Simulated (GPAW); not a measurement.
# 1T-MnS2 monolayer: dipole along the normal against field, fitted and tested on a withheld row

System: 1T-MnS2 monolayer, 2 S and 1 Mn in the cell. Cell as run: a = 3.344, b = 3.344, c = 20.648 Å, angles 90.0, 90.0, 120.0°, 3 atoms. From the study “1T-MnS2 monolayer in an electric field”.

Method: GPAW, PAW setups; layer in a repeated cell with vacuum, relaxation of atoms and in-plane cell; induced dipole against applied field (GPAW 26.7.0). Settings shared by all rows: cutoff 400 eV. One magnetic start was tried; another order may lie lower. The layer's cell and atoms come from the relaxation; spin-orbit coupling and temperature are left out.

Results; the value marked ? is withheld:

| field (V/Å) | dipole along the normal (e·Å) |
| --- | --- |
| -0.2 | -0.0503 |
| -0.1 | -0.0251 |
| -0.05 | -0.0126 |
| 0 | -0.0002 |
| 0.05 | ? |
| 0.1 | 0.0251 |
| 0.2 | 0.0503 |
| 0.3 | 0.0754 |

**Question.** What dipole along the normal should the row at field = 0.05 V/Å hold? Fit a suitable law to the other rows.

**Law.** In a weak field the induced dipole is proportional to the field, so the points should lie on a straight line whose intercept is the permanent dipole. In symbols, p = c0 + c1 F, with dipole along the normal in e·Å.

**Fit.** Least squares on 7 rows: the means are 0.0357143 for F and 0.00894286 for the value; the sums about the means are Sxx = 0.183571 and Sxy = 0.0461543. So c1 = Sxy/Sxx = 0.251424 and c0 = 0.00894286 − c1 × 0.0357143 = -3.6576e-5.

| field (V/Å) | computed | fit | computed − fit |
| --- | --- | --- | --- |
| -0.2 | -0.0503 | -0.05032 | 0.00002 |
| -0.1 | -0.0251 | -0.02518 | 0.00008 |
| -0.05 | -0.0126 | -0.01261 | 0.00001 |
| 0 | -0.0002 | -0.00004 | -0.00016 |
| 0.1 | 0.0251 | 0.02511 | -0.00001 |
| 0.2 | 0.0503 | 0.05025 | 0.00005 |
| 0.3 | 0.0754 | 0.07539 | 0.00001 |

The slope, 0.251 e Å²/V, is the response of the cell; times 14.40 eV Å it is a polarisability volume α of 3.62 Å³. Over the cell's area of 9.683 Å², 4πα/A = 4.7 Å, which in a slab model is d (1 − 1/ε).

**Prediction.** At field = 0.05 V/Å the law predicts 0.01253 e·Å. The computed value is 0.0126 e·Å, within one unit of its last digit of the prediction. The row lies between fitted rows, so this is an interpolation. The miss is of the size of the rounding of the printed values.

Wall times in the study that this comes from, which may hold more runs than are used here (GPAW, whole script, PBE, spin-polarised, MnS2, 3 atoms, k-mesh 12×12, cutoff 400 eV): 8 runs, 43 s to 3.2 min each, on 1 thread of Intel Xeon Platinum 8488C (Sapphire Rapids), shared host.

[Hosts, paths, dates, database ids (printed as entryN), source tags and the programs' standing remarks are cut or masked in the printed files.]
